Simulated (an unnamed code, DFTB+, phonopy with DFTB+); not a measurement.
# AgB (Pm-3m): a ladder of cost for phonons

What does a cheap method lose on the vibrations of AgB (Pm-3m)?

Program: the unnamed code. Level of theory: DFT PBE, scalar-relativistic, plane waves, PAW (first level). Results are calculated unless marked as measured.

The structure was built from a prototype and need not be the compound's stable phase.

## 1. Set-up

The structure is cubic, space group Pm-3m (No. 221). Conventional cell: a = 3.045 Å, b = 3.045 Å, c = 3.045 Å, α = 90.00°, β = 90.00°, γ = 90.00°. Nearest to B lie 8 Ag at 2.64 Å. Nearest to Ag lie 8 B at 2.64 Å. Farther neighbours are not listed.

## 2. A first look

A cheap run with smearing and empty bands tells whether the crystal has a gap, which sets the smearing width and the k meshes later on.

input.yaml reads:

```yaml
crystal:
  lattice:
    - [3.04475, 0.0, 0.0]
    - [0.0, 3.04475, 0.0]
    - [0.0, 0.0, 3.04475]
  atoms:
    - { symbol: B, position: [0.5, 0.5, 0.5] }
    - { symbol: Ag, position: [0.0, 0.0, 0.0] }
kpoints:
  mp_grid: { grid: [6, 6, 6] }
hamiltonian:
  xc: pbe
scf:
  occupations: { method: gaussian, width: 0.1 }
output:
  forces: true
  stress: true
  eigenvalues: true
```

Started as:

```console
$ dft run input.yaml --threads 2 --pin off --max-ram 5120MiB --backend cpu --events-out ev --progress --plain --runs-dir out
```

Numbers of over 12 decimals in the logs are rounded to 6 here.

What it wrote:

```text
Engine: dft, x86_64-unknown-linux-gnu
Pseudopotentials: kind: paw
Pseudopotential: B, paw, valence charge 3, recommended cutoff 420 eV (normal), B.paw
Pseudopotential: Ag, paw, valence charge 19, recommended cutoff 420 eV (normal), Ag.paw
Functional definition: PBE
  parameter kappa = 0.804
  parameter beta = 0.066725
  exchange = pbe_x(kappa = kappa, mu = beta*pi^2/3)
  correlation = pbe_c(beta = beta)
Crystal: 2 atoms, lattice volume = 28.226 Å³
Basis set: ecut = 420 eV, 515 PW (Γ), exchange–correlation on 48×48×48 points (8 copies of the dense FFT grid, shifted against one another)
Bands: 15, of which v1, the nominal top of the filled ones, is band 11 counted from 1 (10 counted from 0)
Symmetry: 48 space group operations
Space group: Pm-3m (ITA 221), of the structure as read, at distance tolerance 3.0e-5 Å
k-points: 20 of 216
Non-local potential: B, projectors of the file, l = 0: 2, l = 1: 2, l = 2: 1
[...]
E_aug_tail   = 0.000314  (compensation charges beyond the density's cutoff)
  E_ewald      = -2698.608173
  E_smearing   = -0.005434  (= −TS)
  E_closure    = 0.000000  (closes the sum)
  Σ components = -7743.542321   (vs F -7743.542321, Δ=0.00e0)
--- Forces (eV/Å), atoms counted from 1 ---
  atom   1  B      0.00000000     0.00000000     0.00000000
  atom   2  Ag    -0.00000000     0.00000000    -0.00000000
  max |Σ_I F_I| component: 1.15e-30 eV/Å
--- Stress (GPa, compression-positive) ---
      -11.233301      -0.000000       0.000000
        0.000000     -11.233301       0.000000
        0.000000       0.000000     -11.233301
  P = ⅓ Tr σ = -11.2333 GPa (-112.333 kbar)
--- Band table (eV; the first three rows and the last of 20) ---
  k-point 0: bands = [... 7 lower, 8.8675, 8.8675, 8.8675, 14.8797, 14.8797, 14.8797, 19.6040, 24.4439]
  k-point 1: bands = [... 7 lower, 8.6185, 8.6185, 8.8851, 13.2866, 15.4159, 15.4159, 20.3403, 24.2828]
  k-point 2: bands = [... 7 lower, 8.1906, 8.1906, 8.9206, 11.1387, 16.5682, 16.5682, 21.2237, 23.9267]
  k-point 19: bands = [... 7 lower, 9.4839, 9.4839, 10.0884, 15.1313, 15.1313, 15.1313, 17.2940, 17.2940]
[key lines of the parts left out:]
SCF converged after 6 iterations
Free energy (F): -7743.542321 eV
Fermi energy:    12.968740 eV
```

The job ended after 0.81 s (2 threads of AMD EPYC 7R43, shared host; peak memory 0.32 GiB).

Worked out from the results:

```
pressure          : -11.23 GPa
volume per atom   : 14.11 Å³
gap on the k-mesh : 0 eV
```

No gap opens on this mesh, so smearing is kept; the start stands at -11 GPa.

## 3. Rough relaxation

The start is far from rest, so a first relaxation with loose thresholds takes it most of the way.

Changes to input.yaml since step 2:

```diff
@@ -18 +18,6 @@
   eigenvalues: true
+relax:
+  adjacent_minimum: "off"
+  f_tol: 0.05
+  max_steps: 80
+  cell: { stress_tol: 0.5 }
```

What it wrote:

```text
[...]
Crystal: 2 atoms, lattice volume = 28.226 Å³
Basis set: ecut = 420 eV, 515 PW (Γ), exchange–correlation on 48×48×48 points (8 copies of the dense FFT grid, shifted against one another)
Bands: 15, of which v1, the nominal top of the filled ones, is band 11 counted from 1 (10 counted from 0)
Symmetry: 48 space group operations
[...]
k-points: 20 of 216
[...]
SCF iter   1: F=—  HF=-7743.542668 eV  |F-HF|=—  |Δ(HF+E_count)|=         —  Δρ=2.58e-3  dr2=2.91e-3  ethr=1.77e-3  ⟨swp⟩=4.2  Hψ=1327  notcnv=0
[...]
SCF iter   6: F=-7743.542321 eV  HF=-7743.542321 eV  |F-HF|=1.73e-10  |Δ(HF+E_count)|=   4.11e-8  Δρ=1.63e-6  dr2=2.81e-10  ethr=3.78e-10  ⟨swp⟩=2.7  Hψ=1135  notcnv=0
SCF 1 converged in 6 iterations: F = -7743.542321 eV  dr2 = 2.81e-10
[...]
--- Stress (GPa, compression-positive) ---
       -0.379747       0.000000      -0.000000
        0.000000      -0.379747      -0.000000
       -0.000000      -0.000000      -0.379747
  P = ⅓ Tr σ = -0.3797 GPa (-3.797 kbar)
--- Band table (eV; the first three rows and the last of 20) ---
  k-point 0: bands = [... 7 lower, 11.1051, 11.1051, 11.1051, 17.5271, 17.5271, 17.5271, 23.8273, 27.7797]
  k-point 1: bands = [... 7 lower, 10.7805, 10.7805, 11.1280, 15.8994, 18.1819, 18.1819, 24.4605, 27.4540]
  k-point 2: bands = [... 7 lower, 10.2351, 10.2351, 11.1741, 13.6601, 19.5788, 19.5788, 25.1770, 26.7802]
  k-point 19: bands = [... 7 lower, 11.8847, 11.8847, 12.9626, 18.1247, 18.1247, 18.1247, 19.9962, 19.9962]
--- Relaxed structure (3 steps of the walk, 3 accepted, 1 SCFs on fresh bases) ---
  F+E_penalty+E_count = -7743.68514151 eV   max|allowed force component| = 8.217e-32 eV/Å   (the final SCF, on the basis selected at the relaxed cell)
  cell:  # Å, volume = 24.6474 Å³
    - [2.910206, 0, 0]
    - [0, 2.910206, 0.0]
    - [0, 0.0, 2.910206]
  atoms:
    - { symbol: B, position: [0.5, 0.5, 0.5] }
    - { symbol: Ag, position: [0, 0, 0] }
[key lines of the parts left out:]
SCF converged after 6 iterations
Free energy (F): -7743.685142 eV
Fermi energy:    15.859224 eV
```

Elapsed: 2.8 s, on 2 threads; peak memory 0.34 GiB.

Relaxation path:

| step | energy less that of the first step (eV) | largest force component (eV/Å) | pressure (GPa) | volume (Å³) |
| --- | --- | --- | --- | --- |
| 1 | 0.0000 | 0.0000 | -11.23 | 28.23 |
| 2 | -0.1441 | 0.0000 | 1.28 | 24.30 |
| 3 | -0.1449 | 0.0000 | -0.35 | 24.65 |
| 4* | -0.1428 | 0.0000 | -0.38 | 24.65 |

Relaxation steps marked * repeat the geometry before them on a plane-wave basis chosen anew for their cell, so energy and pressure can jump there.

The run keeps the 48 symmetry operations that it works with, so distortions that break them were not tested.

| conventional cell, symmetrised | before | after | change |
| --- | --- | --- | --- |
| a (Å) | 3.045 | 2.910 | -4.4 % |
| b (Å) | 3.045 | 2.910 | -4.4 % |
| c (Å) | 3.045 | 2.910 | -4.4 % |
| volume (Å³/atom) | 14.11 | 12.32 | -12.7 % |

Final coordinates:

```xyz
2
Lattice="2.9102 0.0000 0.0000 0.0000 2.9102 0.0000 0.0000 0.0000 2.9102" Properties=species:S:1:pos:R:3 pbc="T T T"
B     1.4551    1.4551    1.4551
Ag    0.0000    0.0000    0.0000
```

Worked out from the results:

```
pressure        : -0.3797 GPa
volume per atom : 12.32 Å³
```

## 4. Relaxing the cell and atoms

Harmonic phonons need atoms free of forces, and the cell at zero pressure is wanted, so the reference level first brings cell and atoms to rest.

input.yaml, the sections that differ from step 3:

```yaml
crystal:
  lattice:
    - [2.9102058556, 0.0, 0.0]
    - [0.0, 2.9102058556, 0.0]
    - [0.0, 0.0, 2.9102058556]
  atoms:
    - { symbol: B, position: [0.5, 0.5, 0.5] }
    - { symbol: Ag, position: [0.0, 0.0, 0.0] }
kpoints:
  mp_grid: { grid: [12, 12, 12] }
relax:
  adjacent_minimum: "off"
  f_tol: 0.005
  max_steps: 80
  cell: { stress_tol: 0.05 }
# hamiltonian, scf, output: as in step 3
```

What it wrote:

```text
[...]
Crystal: 2 atoms, lattice volume = 24.647 Å³
Basis set: ecut = 420 eV, 461 PW (Γ), exchange–correlation on 40×40×40 points (8 copies of the dense FFT grid, shifted against one another)
Bands: 15, of which v1, the nominal top of the filled ones, is band 11 counted from 1 (10 counted from 0)
Symmetry: 48 space group operations
[...]
k-points: 84 of 1728
[...]
SCF iter   1: F=—  HF=-7743.710032 eV  |F-HF|=—  |Δ(HF+E_count)|=         —  Δρ=1.85e-3  dr2=5.67e-4  ethr=1.77e-3  ⟨swp⟩=4.1  Hψ=5567  notcnv=0
[...]
SCF iter   6: F=-7743.710290 eV  HF=-7743.710290 eV  |F-HF|=2.00e-11  |Δ(HF+E_count)|=   2.37e-9  Δρ=4.53e-7  dr2=2.20e-11  ethr=1.26e-11  ⟨swp⟩=1.6  Hψ=3738  notcnv=0
SCF 1 converged in 6 iterations: F = -7743.710290 eV  dr2 = 2.20e-11
[...]
relax step   1: F+E_penalty+E_count = -7743.71028977 eV  Δ(F+E_penalty+E_count) = +0.000e0 eV  max|allowed force component| = 9.203e-31 eV/Å  Δτ_max = 0.0000 Å  P = +0.304 GPa  Ω = 24.647 Å³  (6 SCF iters, dr2 threshold 1.00e-7 eV, accepted)
[...]
relax step   2: F+E_penalty+E_count = -7743.71028157 eV  Δ(F+E_penalty+E_count) = +8.194e-6 eV  max|allowed force component| = 6.574e-32 eV/Å  Δτ_max = 0.0000 Å  P = -0.080 GPa  Ω = 24.720 Å³  energy of the carried Pulay correction = -5.885e-5 eV  (6 SCF iters, dr2 threshold 2.00e-7 eV, accepted)
[...]
relax step   4: F+E_penalty+E_count = -7743.71033029 eV  Δ(F+E_penalty+E_count) = -3.269e-5 eV  max|allowed force component| = 2.136e-31 eV/Å  Δτ_max = 0.0000 Å  P = +0.000 GPa  Ω = 24.705 Å³  stress off target by 1.85e-4 GPa  SCF on the basis re-selected at this cell (its energy is not comparable with the rows above)  (7 SCF iters)
basis re-selected at this cell: Δ(F+E_penalty+E_count) = -3.269e-5 eV, ΔP = +0.000 GPa vs the last step (what re-selecting the basis moved, of the pressure what is left beyond the Pulay correction that the steps carried, after the strain that the cell walked since its last selection, with what the two solves' SCF thresholds leave and, on support functions, any second-order correction that the steps lacked; it is no m [...]
SCF converged after 7 iterations
Free energy (F): -7743.710330 eV
[...]
Internal energy: -7743.708108 eV  (E = F + TS)
E sigma→0 (E₀):  -7743.709219 eV
Entropy (-TS):   -0.002222 eV (-1.111 meV/atom)
Fermi energy:    15.669445 eV
[...]
--- Stress (GPa, compression-positive) ---
        0.000185       0.000000       0.000000
        0.000000       0.000185       0.000000
        0.000000       0.000000       0.000185
  P = ⅓ Tr σ = 0.0002 GPa (0.002 kbar)
--- Band table (eV; the first three rows and the last of 84) ---
  k-point 0: bands = [... 7 lower, 11.0992, 11.0992, 11.0992, 17.4690, 17.4690, 17.4690, 23.7477, 27.7218]
  k-point 1: bands = [... 7 lower, 11.0075, 11.0075, 11.1053, 16.9746, 17.6442, 17.6442, 23.9760, 27.6358]
  k-point 2: bands = [... 7 lower, 10.7739, 10.7739, 11.1221, 15.8473, 18.1231, 18.1231, 24.3824, 27.3972]
  k-point 83: bands = [... 7 lower, 11.8765, 11.8765, 12.8969, 18.0748, 18.0748, 18.0748, 19.9519, 19.9519]
--- Relaxed structure (3 steps of the walk, 3 accepted, 1 SCFs on fresh bases) ---
[...]
cell:  # Å, volume = 24.7050 Å³
    - [2.912470, 0, 0]
    - [0, 2.912470, 0.0]
    - [0, 0.0, 2.912470]
  atoms:
    - { symbol: B, position: [0.5, 0.5, 0.5] }
    - { symbol: Ag, position: [0, 0, 0] }
```

It took 6.7 s on 2 threads; peak memory 0.36 GiB.

Little changed from the start: no atom moved by 0.005 Å and no cell edge by 0.1 %.

Numbers from this step:

```yaml
pressure: 1.85e-4 GPa
volume_per_atom: 12.35 Å³
```

## 5. Tight relaxation

Linear response wants forces and stress near zero, so the relaxation is tightened. Mesh or smearing change with it, which can move the cell a little.

input.yaml, the sections that differ from step 4:

```yaml
crystal:
  lattice:
    - [2.9124701374, 0.0, 0.0]
    - [0.0, 2.9124701374, 0.0]
    - [0.0, 0.0, 2.9124701374]
  atoms:
    - { symbol: B, position: [0.5, 0.5, 0.5] }
    - { symbol: Ag, position: [0.0, 0.0, 0.0] }
scf:
  occupations: { method: methfessel_paxton, width: 0.15 }
relax:
  adjacent_minimum: "off"
  f_tol: 0.001
  max_steps: 60
  cell: { stress_tol: 0.01 }
# kpoints, hamiltonian, output: as in step 4
```

What it wrote:

```text
[...]
Crystal: 2 atoms, lattice volume = 24.705 Å³
Basis set: ecut = 420 eV, 461 PW (Γ), exchange–correlation on 40×40×40 points (8 copies of the dense FFT grid, shifted against one another)
Bands: 15, of which v1, the nominal top of the filled ones, is band 11 counted from 1 (10 counted from 0)
Symmetry: 48 space group operations
[...]
k-points: 84 of 1728
[...]
SCF iter   1: F=—  HF=-7743.708386 eV  |F-HF|=—  |Δ(HF+E_count)|=         —  Δρ=1.85e-3  dr2=5.96e-4  ethr=1.77e-3  ⟨swp⟩=4.1  Hψ=5510  notcnv=0
[...]
SCF iter   5: F=-7743.708642 eV  HF=-7743.708642 eV  |F-HF|=2.04e-9  |Δ(HF+E_count)|=   2.98e-7  S|Δr|=    0.00e0  Δρ=4.85e-6  dr2=3.53e-9  ethr=4.55e-10  ⟨swp⟩=5.1  Hψ=5440  notcnv=0
SCF 1 converged in 5 iterations: F = -7743.708642 eV  dr2 = 3.53e-9
[...]
relax step   1: F+E_penalty+E_count = -7743.70864174 eV  Δ(F+E_penalty+E_count) = +0.000e0 eV  max|allowed force component| = 2.301e-31 eV/Å  Δτ_max = 0.0000 Å  P = +0.025 GPa  Ω = 24.705 Å³  (5 SCF iters, dr2 threshold 1.00e-7 eV, accepted)
[...]
relax step   2: F+E_penalty+E_count = -7743.70863712 eV  Δ(F+E_penalty+E_count) = +4.623e-6 eV  max|allowed force component| = 1.052e-30 eV/Å  Δτ_max = 0.0000 Å  P = -0.007 GPa  Ω = 24.711 Å³  energy of the carried Pulay correction = -4.960e-6 eV  (4 SCF iters, dr2 threshold 1.61e-9 eV, accepted)
[...]
relax step   3: F+E_penalty+E_count = -7743.70864386 eV  Δ(F+E_penalty+E_count) = -6.743e-6 eV  max|allowed force component| = 5.259e-31 eV/Å  Δτ_max = 0.0000 Å  P = -0.008 GPa  Ω = 24.711 Å³  stress off target by 7.56e-3 GPa  SCF on the basis re-selected at this cell (its energy is not comparable with the rows above)  (5 SCF iters)
[...]
SCF converged after 5 iterations
Stability not checked: this state was not tested for a lower state beside it, because cold or Methfessel-Paxton smearing, or corrected tetrahedra, fill the levels in a way that the test cannot read (fill_not_monotonic; see scf.lower_state_search)
Free energy (F): -7743.708644 eV
[...]
Internal energy: -7743.710371 eV  (E = F + TS)
E sigma→0 (E₀):  -7743.709076 eV
Entropy (-TS):   0.001727 eV (0.864 meV/atom)
Fermi energy:    15.675499 eV
[...]
--- Stress (GPa, compression-positive) ---
       -0.007559      -0.000000       0.000000
       -0.000000      -0.007559      -0.000000
        0.000000       0.000000      -0.007559
  P = ⅓ Tr σ = -0.0076 GPa (-0.076 kbar)
--- Band table (eV; the first three rows and the last of 84) ---
  k-point 0: bands = [... 7 lower, 11.0958, 11.0958, 11.0958, 17.4635, 17.4635, 17.4635, 23.7394, 27.7154]
  k-point 1: bands = [... 7 lower, 11.0041, 11.0041, 11.1019, 16.9692, 17.6387, 17.6387, 23.9677, 27.6295]
  k-point 2: bands = [... 7 lower, 10.7706, 10.7706, 11.1186, 15.8421, 18.1174, 18.1174, 24.3742, 27.3911]
  k-point 83: bands = [... 7 lower, 11.8727, 11.8727, 12.8909, 18.0691, 18.0691, 18.0691, 19.9467, 19.9467]
--- Relaxed structure (2 steps of the walk, 2 accepted, 1 SCFs on fresh bases) ---
[...]
cell:  # Å, volume = 24.7111 Å³
    - [2.912711, 0, 0.0]
    - [0, 2.912711, 0.0]
    - [0.0, 0.0, 2.912711]
  atoms:
    - { symbol: B, position: [0.500000, 0.500000, 0.500000] }
    - { symbol: Ag, position: [0, 0, 0.0] }
```

It took 6.5 s on 2 threads; peak memory 0.37 GiB; 10 s of CPU time.

Little changed from the start: no atom moved by 0.005 Å and no cell edge by 0.1 %.

Worked out from the results:

| Property | Result |
| --- | --- |
| pressure | -0.007559 GPa |
| volume per atom | 12.36 Å³ |

The pressure is down to 0.008 GPa, small enough for phonons.

[end of part 1 of 3]

[Host names and launcher messages were left out of these logs when they were recorded.]

[Logs are printed without paths, hosts, clocks, repeated set-up lines and the standing remarks that a program may print on its own settings, such as how far it seeks lower states.]

[Hosts, paths, dates, database ids (printed as entryN), source tags and the programs' standing remarks are cut or masked in the printed files.]
